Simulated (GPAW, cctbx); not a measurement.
## Bonding in CsWS3 as X-rays see it

Question: by how much does bonding change the X-ray structure factors of CsWS3, how firmly does DFT give the change, and what does a routine refinement make of it?

The start was made by putting kin elements into a known structure type; the compound need not exist, or be stable, in this form. All numbers below are calculated.

**1. Find the equilibrium geometry**

The density hangs on the geometry, so cell and atoms are relaxed first, with the symmetry held. The cutoff is set higher than for the density because stress converges slowly with plane waves.

Settings: GPAW 26.7.0, PBE, 570 eV, 3×3×3 k-points, Fermi–Dirac width 0.05 eV, BFGS to 0.03 eV/Å.

```text
cell
1.0
     4.870000000    0.000000000    0.000000000
     0.000000000    4.870000000    0.000000000
     0.000000000    0.000000000    4.870000000
W Cs S
1 1 3
Direct
0.500000000 0.500000000 0.500000000
0.000000000 0.000000000 0.000000000
0.000000000 0.500000000 0.500000000
0.500000000 0.000000000 0.500000000
0.500000000 0.500000000 0.000000000
```

```console
$ OMP_NUM_THREADS=1 mpirun -n 4 gpaw python run.py > gpaw.log
```

```text
BFGS:    0      -27.256211        0.148829
BFGS:    1      -27.257112        0.133607
BFGS:    2      -27.260442        0.000914
cell  4.8498 4.8498 4.8498  90.00 90.00 90.00
volume 114.070 A^3, largest force 0.000 eV/A, largest stress 0.01 GPa
```

After 2 steps the volume has changed by -1.2 % and the energy by -0.004 eV; the largest stress left is 0.01 GPa. It took 9.5 s on 4 cores of AMD EPYC 9R14 (Zen 4) (shared host), peak memory 0.87 GiB.

Relaxed structure: Pm-3m (no. 221), a = 4.8498 Å, b = 4.8498 Å, c = 4.8498 Å, α = 90.00°, β = 90.00°, γ = 90.00°.

```csv
atom,mult.,x,y,z
W1,1,1/2,1/2,1/2
Cs1,1,0,0,0
S1,3,0,1/2,1/2
```

**2. The all-electron density**

X-rays see the whole electron density, so the PAW density is rebuilt with its core regions. Subtracting spherical free atoms from the same code cancels the cores and leaves the deformation density Δρ, the part due to bonding.

Settings: PBE, 450 eV, 4×4×4 k-points, Fermi–Dirac width 0.05 eV; primitive cell of 5 atoms.

```console
$ OMP_NUM_THREADS=1 mpirun -n 4 gpaw python run.py > gpaw.log
```

```text
|iter:   1|       0s |  -28.710392 | -0.12 |       |
|iter:   2|       0s |  -28.173007 | -1.85 | -1.09 |
|iter:   3|       1s |  -27.262466 | -1.02 | -1.17 |
...
|iter:   7|       2s |  -27.217878c| -4.90 | -2.95 |
|iter:   8|       2s |  -27.217885c| -6.20 | -3.58 |
|iter:   9|       2s |  -27.217888c| -7.46c| -4.33c|
```

```text
grid (48, 48, 48)  electrons 177.000  moved by bonding 0.814 e
deformation density beyond 0.5 A of the nuclei: max 0.098, min -0.142 e/A^3
atom        x       y       z   Voronoi charge  moment
W 1    0.5000  0.5000  0.5000      0.411       0.00
Cs2    0.0000  0.0000  0.0000      0.145       0.00
S 3    0.0000  0.5000  0.5000     -0.185       0.00
S 4    0.5000  0.0000  0.5000     -0.185       0.00
S 5    0.5000  0.5000  0.0000     -0.185       0.00
mean inner potential of superposed free atoms 18.253 V
total magnetic moment 0.000 muB
```

Deformation density in a plane through the shortest contact of the W atom at the origin, in 0.01 e/Å³ (clipped at ±99); x from -1.6 to 4.0 Å, y from 2.4 down to -2.4 Å:

```text
 -1   0   1  -2   .   .   0   1   0  -1  -1  -1  -1  -1   1   1
 -1   0   2   1   .  -1   2   1   0  -1  -1  -1  -1  -1   1   2
 -1   0   3   7   9   8   5   1   0  -1  -1  -1  -1  -1   0   3
  0   0   1   3   5   4   2   0   0   1   1   1   1   0   0   1
  3   1  -4  -7 -11  -9  -6  -1   3   3   2   1   2   3   1  -4
  7   4  -7  -3   .  -3  -7  -2   7   5  -2   .   1   8   3  -7
  9   5 -10 -11   .   . -14  -3   9   4   .   .  -2   9   5 -11
  7   4  -7  -3   .  -3  -7  -2   7   5  -2   .   1   8   3  -7
  3   1  -4  -7 -11  -9  -6  -1   3   3   2   1   2   3   1  -4
  0   0   1   3   5   4   2   0   0   1   1   1   1   0   0   1
 -1   0   3   7   9   8   5   1   0  -1  -1  -1  -1  -1   0   3
 -1   0   2   1   .  -1   2   1   0  -1  -1  -1  -1  -1   1   2
 -1   0   1  -2   .   .   0   1   0  -1  -1  -1  -1  -1   1   1
```

Atoms in or within 0.15 Å of the plane: W (0.0, 0.0), S (2.4, 0.0), S (0.0, 2.4), S (0.0, -2.4) Å. Dots mark points within about 0.45 Å of a nucleus; large values next to them are atomic features.

S gains most (-0.18 e) and W loses most (+0.41 e); S is the most electronegative element, but the order of the others doesn't follow electronegativity. Such charges fall far short of formal ones, since overlapping free atoms already put density on their neighbours. Along the shortest contact from the W atom at the map's origin, W–S at 2.42 Å, Δρ is +0.05 e/Å³ at the midpoint and highest, +0.10, 1.51 Å from W (points within 0.5 Å of a nucleus left out): a modest build-up. Point values carry grid noise of about 0.01 e/Å³. The run needed 9 iterations, 7 s.

**3. From the density to structure factors**

The Fourier components of Δρ, added to those of the free atoms, give the static X-ray structure factors; the Mott–Bethe relation turns them into the Fourier components V of the potential that fast electrons feel.

```text
static structure factors of the conventional cell: F in electrons, V (Mott-Bethe) in volts
   h  k  l      d  |F| table  |F| free   |F| DFT   change   |V| free  |V| DFT  change %
   0  1  0  4.8498    33.276    33.202    33.217    0.015     1.699    1.685     -0.8
   0  1  1  3.4293   101.326   101.301   101.042   -0.259     5.528    5.651      2.2
   1  1  1  2.8000    16.431    16.543    17.014    0.470     3.924    3.776     -3.8
   0  2  0  2.4249   138.363   138.374   138.356   -0.018     9.126    9.131      0.0
   0  2  1  2.1689    28.780    28.666    28.568   -0.099     1.197    1.216      1.6
   1  2  1  1.9799    89.480    89.379    89.260   -0.119     3.721    3.739      0.5
   0  2  2  1.7147   121.993   121.942   121.766   -0.177     6.504    6.525      0.3
   1  2  2  1.6166    26.440    26.314    26.216   -0.098     0.912    0.922      1.1
   0  3  0  1.6166    26.440    26.314    26.456    0.142     0.912    0.897     -1.6
   0  3  1  1.5336    81.765    81.664    81.820    0.155     2.962    2.947     -0.5
   1  3  1  1.4623     8.415     8.529     8.349   -0.180     1.759    1.774      0.9
   2  2  2  1.4000   111.839   111.769   111.690   -0.079     5.137    5.144      0.1
   0  3  2  1.3451    24.589    24.534    24.586    0.051     0.761    0.757     -0.5
   1  3  2  1.2962    75.921    75.860    75.917    0.057     2.507    2.503     -0.2
```

The largest X-ray change is +0.47 e on 111, 2.8 % of |F|. For electrons V goes as (Z − F)/g², and among components above 0.1 V the largest relative change is this: |V| of 111 moves by -3.8 % (3.92 to 3.78 V) against +2.8 % in |F|. The tabulated Hartree–Fock atoms differ from the free DFT atoms by up to 0.13 e, so the choice of reference atom matters too.

**4. How cheap can the run be?**

Cutoff and k-mesh: one is changed at a time, to find what the result needs.

| run | ΔF 111 (e) | ΔF 011 (e) | ΔF 131 (e) | q(S) (e) | moved (e) | time |
| --- | --- | --- | --- | --- | --- | --- |
| 450 eV 4×4×4 | +0.470 | -0.259 | -0.180 | -0.185 | 0.814 | 7 s |
| 250 eV 4×4×4 | +0.472 | -0.262 | -0.183 | -0.185 | 0.803 | 5.3 s |
| 350 eV 4×4×4 | +0.470 | -0.260 | -0.181 | -0.187 | 0.805 | 5.7 s |
| 750 eV 4×4×4 | +0.471 | -0.259 | -0.179 | -0.186 | 0.829 | 9.2 s |
| 450 eV 2×2×2 | +0.477 | -0.241 | -0.181 | -0.189 | 0.866 | 6.2 s |
| 450 eV 3×3×3 | +0.482 | -0.259 | -0.191 | -0.190 | 0.836 | 6.1 s |

Within 0.01 e of the base on all three: 250 eV 4×4×4, 350 eV 4×4×4 and 750 eV 4×4×4. The largest error, 0.018 e, comes with 450 eV 2×2×2. Times are from shared hosts.

**5. What a spherical-atom refinement makes of it**

Routine crystallography fits spherical atoms. To see the bias, intensities are simulated from tabulated atoms plus the DFT change ΔF, so that bonding alone can misfit (7496 reflections of the full sphere, merged to the counts below, to 0.4 Å, 1 % proportional noise plus counting noise, assumed isotropic U as listed, Δρ smeared by the mean U) and refined with cctbx over different ranges.

```
                    range  data      R1  GooF  U W1 (true 0.007)  U Cs1 (true 0.0079)  U S1 (true 0.0122)  largest shift (Å)  Δρ max, min (e/Å³)
                 all data   235  0.0025  1.02             0.0070               0.0079              0.0122             0.0000         0.23, -0.24
 low resolution, d > 0.84    36  0.0021  1.43             0.0069               0.0078              0.0122             0.0000         0.13, -0.11
     high order, d < 0.75   187  0.0027  0.92             0.0070               0.0079              0.0121             0.0000         0.16, -0.16
occupancies free, d > 0.7    55  0.0021  1.28             0.0070               0.0079              0.0122             0.0000         0.12, -0.14
```

With all data GooF is 1.02, diluted by the many high-angle data; the misfit shows at low resolution; the top residual peak lies 1.10 Å from S and 1.32 Å from W, between them. No U is off by more than 3 s.u. at low resolution. Symmetry fixes every coordinate, so the shifts are zero by construction. With W1 held at 1 and the scale free, the other occupancies refine to Cs1 1.001(0.001) and S1 1.000(0.003), within three s.u. of full.

**6. Answer**

Bonding moves 0.81 e in the primitive cell of CsWS3 and changes the structure factors of the conventional cell in the table above by at most 0.47 e (111, 2.8 %). The shortest bond, W–S, has Δρ = +0.05 e/Å³ at its midpoint. Within 0.01 e of the base on all three: 250 eV 4×4×4, 350 eV 4×4×4 and 750 eV 4×4×4. The largest error, 0.018 e, comes with 450 eV 2×2×2. With all data GooF is 1.02, diluted by the many high-angle data. Limits: static density, frozen cores, no spin–orbit coupling.

[Outputs are excerpts: Python notices, other lines and further rows are left out; steps that failed or that the build refused (PBEsol, TPSS) are not shown.]

[Logs are printed without paths, hosts, clocks, repeated set-up lines and the standing remarks that a program may print on its own settings, such as how far it seeks lower states.]
